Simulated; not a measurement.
# 1T-ZnBr2 bilayer (AB) in a perpendicular field, part 2 of 2

Aim: how the 1T-ZnBr2 bilayer (AB) screens a field along its normal, and what the field does to its bands. A positive field points along +c.

Plane-wave DFT, PBE-D3(BJ), built-in PAW (the session's first sound run).

So far, gap on the k-mesh (eV): step 2 (relaxing the slab) 3.30; step 5 (atoms held, field -0.03 V/Å) 3.29; step 6 (single point, field 0.15 V/Å) 3.15; step 10 (relaxing in the field, field 0.1 V/Å) 3.24; step 11 (field on, atoms free, field -0.1 V/Å) 3.24.

### Step 13. With spin-orbit coupling, k-mesh 12×12×1

This step: plane-wave DFT, PBE, fully relativistic PAW with spin-orbit coupling.

Heavy atoms split their bands by spin-orbit coupling, so this run uses fully relativistic files and two-component states.

input.yaml

```yaml
crystal:
  lattice:
    - [3.7448151596, 0.0, 0.0]
    - [-1.8724075798, 3.2431050607, 0.0]
    - [0.0, 0.0, 27.2418513756]
  atoms:
    - { symbol: Br, position: [0.6666666667, 0.3333333333, 0.3303740218] }
    - { symbol: Zn, position: [0.0, 0.0, 0.3851383995] }
    - { symbol: Br, position: [0.3333333333, 0.6666666667, 0.4397238611] }
    - { symbol: Br, position: [0.0, 0.0, 0.5602761389] }
    - { symbol: Zn, position: [0.3333333333, 0.6666666667, 0.6148616005] }
    - { symbol: Br, position: [0.6666666667, 0.3333333333, 0.6696259782] }
kpoints:
  mp_grid: { grid: [12, 12, 1] }
  band_path: { path: [[0, 0, 0], [0.12, 0, 0]], npoints: 24 }
hamiltonian:
  xc: pbe
  pseudopotentials: { kind: paw_fr }
magnetization:
  noncollinear: true
  spin_orbit: true
scf:
  occupations: { method: fermi_dirac, width: 0.05 }
  convergence: { dr2_threshold: 1.0e-09 }
efield:
  axis: 3
  dipole_correction: true
  ramp_position: 0.97
  ramp_width: 0.06
  amplitude: 0
output:
  write_potential: true
  write_density: true
  volumetric_format: npy
```

On the command line:

```bash
> dft run input.yaml --threads 4 --pin off --max-ram 12288MiB --backend cpu --events-out ev --progress --plain --runs-dir out
```

Run time: 78 s. Hardware: 4 threads of Arm Neoverse V1, shared host; peak memory 2.1 GiB; 5.2 min of CPU time.

This step gave:

```yaml
gap_on_the_k_mesh: 3.161 eV
dipole_along_the_normal: -1.07e-7 e·Å
gap_along_the_path: 3.257 eV
smallest_direct_gap_along_the_path: 3.257 eV
ionisation_energy_upper_face: 6.826 eV
electron_affinity_upper_face: 3.665 eV
gap_the_smaller_of_path_and_mesh: 3.161 eV
```

The electronic bands at the labelled points (eV, zero at the Fermi level of the run, which the smearing sets inside the gap):

| point | band 49 | band 50 | band 51 | band 52 | band 53 | band 54 | band 55 | band 56 |
| --- | --- | --- | --- | --- | --- | --- | --- | --- |
| Γ | -1.63 | -1.63 | -1.59 | -1.59 | 1.67 | 1.67 | 2.25 | 2.25 |
| halfway | -1.69 | -1.69 | -1.65 | -1.65 | 1.84 | 1.84 | 2.37 | 2.37 |
| end | -1.74 | -1.74 | -1.69 | -1.69 | 2.22 | 2.22 | 2.60 | 2.60 |

The gap is 3.16 eV, with the valence edge 6.83 eV and the conduction edge 3.66 eV under the upper vacuum level.

### Step 14. With spin-orbit coupling, k-mesh 12×12×1, field 0.1 V/Å

The same in a field along the normal.

Changes to input.yaml since step 13:

```diff
@@ -27,5 +27,5 @@
   dipole_correction: true
-  ramp_position: 0.97
-  ramp_width: 0.06
-  amplitude: 0
+  ramp_position: 0.9596
+  ramp_width: 0.0808
+  amplitude: 0.1
 output:
```

Run time: 78 s. Hardware: 4 threads; peak memory 2.1 GiB.

Numbers from this step:

| Item | Value |
| --- | --- |
| gap on the k-mesh | 3.069 eV |
| dipole along the normal | 0.06156 e·Å |
| gap along the path | 3.172 eV |
| smallest direct gap along the path | 3.172 eV |
| gap, the smaller of path and mesh | 3.069 eV |

The dipole is 0.0616 e·Å, and the gap 3.069 eV.

### Step 15. The same run with other settings: kpoints.mp_grid.shift = [0.5, 0.5, 0.0]

This step: plane-wave DFT, PBE-D3(BJ), built-in PAW.

A run with a changed input: it repeats the earlier run at 0.03 V/Å with kpoints.mp_grid.shift to [0.5, 0.5, 0.0].

input.yaml, the sections that differ from step 14:

```yaml
kpoints:
  mp_grid: { grid: [18, 18, 1], shift: [0.5, 0.5, 0.0] }
  band_path:
    path: [[0, 0, 0], [0.5, 0, 0], [0.33333333, 0.33333333, 0], [0, 0, 0]]
    npoints: 16
hamiltonian:
  xc: pbe
  dispersion: d3bj
scf:
  occupations: { method: fermi_dirac, width: 0.05 }
  convergence: { dr2_threshold: 1.0e-10 }
efield:
  axis: 3
  dipole_correction: true
  ramp_position: 0.97
  ramp_width: 0.06
  amplitude: 0.03
# crystal, output: as in step 14
# magnetization: removed
```

Run time: 43 s. Hardware: 4 threads; peak memory 1.3 GiB.

Numbers from this step:

```yaml
gap_on_the_k_mesh: 3.304 eV
dipole_along_the_normal: 0.01846 e·Å
gap_along_the_path: 3.286 eV
smallest_direct_gap_along_the_path: 3.408 eV
gap_the_smaller_of_path_and_mesh: 3.286 eV
```

The electronic bands at the labelled points (eV, zero at the Fermi level of the run, which the smearing sets inside the gap):

| point | band 23 | band 24 | band 25 | band 26 | band 27 | band 28 | band 29 | band 30 |
| --- | --- | --- | --- | --- | --- | --- | --- | --- |
| Γ | -1.78 | -1.78 | -1.71 | -1.71 | 1.70 | 2.28 | 3.82 | 3.88 |
| halfway | -2.55 | -2.07 | -1.85 | -1.75 | 2.58 | 2.66 | 4.44 | 4.84 |
| M | -2.40 | -2.02 | -2.00 | -1.88 | 1.60 | 1.92 | 4.44 | 4.80 |
| halfway | -2.43 | -2.39 | -2.21 | -2.05 | 2.15 | 2.42 | 5.26 | 5.64 |
| K | -2.42 | -2.38 | -2.33 | -2.27 | 2.55 | 2.60 | 5.51 | 5.90 |
| halfway | -2.42 | -2.26 | -2.23 | -1.88 | 2.72 | 2.84 | 5.20 | 5.30 |
| Γ | -1.78 | -1.78 | -1.71 | -1.71 | 1.70 | 2.28 | 3.82 | 3.88 |

| quantity | this run | earlier run | difference |
| --- | --- | --- | --- |
| dipole along the normal (e·Å) | 0.01846 | 0.01846 | 9.1e-8 |
| gap along the path (eV) | 3.286 | 3.286 | -2.0e-6 |
| smallest direct gap along the path (eV) | 3.408 | 3.408 | -2.0e-6 |
| gap on the k-mesh (eV) | 3.304 | 3.286 | 0.019 |

What moves beyond 0.01 in its unit (for the dipole 0.5 % and 5e-5 e·Å): gap on the k-mesh (+0.0186 eV).

### Step 16. A changed input

Another changed input: it repeats the earlier run at 0.03 V/Å with scf.n_extra_bands to 8 and kpoints.mp_grid.grid from [18, 18, 1] to [22, 22, 1].

Changes to input.yaml since step 15:

```diff
@@ -13,3 +13,3 @@
 kpoints:
-  mp_grid: { grid: [18, 18, 1], shift: [0.5, 0.5, 0.0] }
+  mp_grid: { grid: [22, 22, 1] }
   band_path:
@@ -23,2 +23,3 @@
   convergence: { dr2_threshold: 1.0e-10 }
+  n_extra_bands: 8
 efield:
```

The job ended after 27 s (4 threads; peak memory 0.98 GiB; 1.8 min of CPU time).

This step gave:

- gap on the k-mesh: 3.287 eV

Electronic bands along the path, in eV, zero at the Fermi level of the run, which the smearing sets inside the gap:

(Unchanged from step 15.)

| quantity | this run | earlier run | difference |
| --- | --- | --- | --- |
| dipole along the normal (e·Å) | 0.01846 | 0.01846 | 6.8e-7 |
| gap along the path (eV) | 3.286 | 3.286 | -1.0e-6 |
| smallest direct gap along the path (eV) | 3.408 | 3.408 | -1.0e-6 |
| gap on the k-mesh (eV) | 3.287 | 3.286 | 0.0017 |

Nothing in the table moves by 0.01 in its unit (for the dipole 0.5 % and 5e-5 e·Å).

### Step 17. Outcome

| Item | Value |
| --- | --- |
| gap without field | 3.30 eV |
| ionisation energy, upper face | 6.97 eV |
| electron affinity, upper face | 3.67 eV |
| equivalent conductor thickness, atoms held | 9.17 Å |
| equivalent conductor thickness, atoms relaxed | 9.81 Å |

**Reading.** The induced dipole equals that of a perfect conductor 9.17 Å thick, while the outer atoms lie 9.24 Å apart; an out-of-plane ε follows only once a thickness t is chosen, by 1 − 1/ε = 9.17 Å / t. The gap goes from 3.30 eV to 3.00 eV at -0.25 V/Å. In a field the lowest empty level of a wide-gap layer can be a state in the vacuum, whose place depends on the cell. Letting the atoms follow the field adds 0.64 Å to the equivalent conductor thickness: the ionic part of the response. With the field reversed the gap is 3.00 eV at 0.25 V/Å. Semilocal functionals give gaps that are too small, and excitons are not included. The field series itself is without spin-orbit coupling.

[Logs are printed without paths, hosts, clocks, repeated set-up lines and the standing remarks that a program may print on its own settings, such as how far it seeks lower states.]

[Hosts, paths, dates, database ids (printed as entryN), source tags and the programs' standing remarks are cut or masked in the printed files.]

[Maps of the electrostatic potential energy from the program leave out the sawtooth potential of an applied field or a dipole correction, so their vacuum need not be flat; planar profiles and work functions include it.]
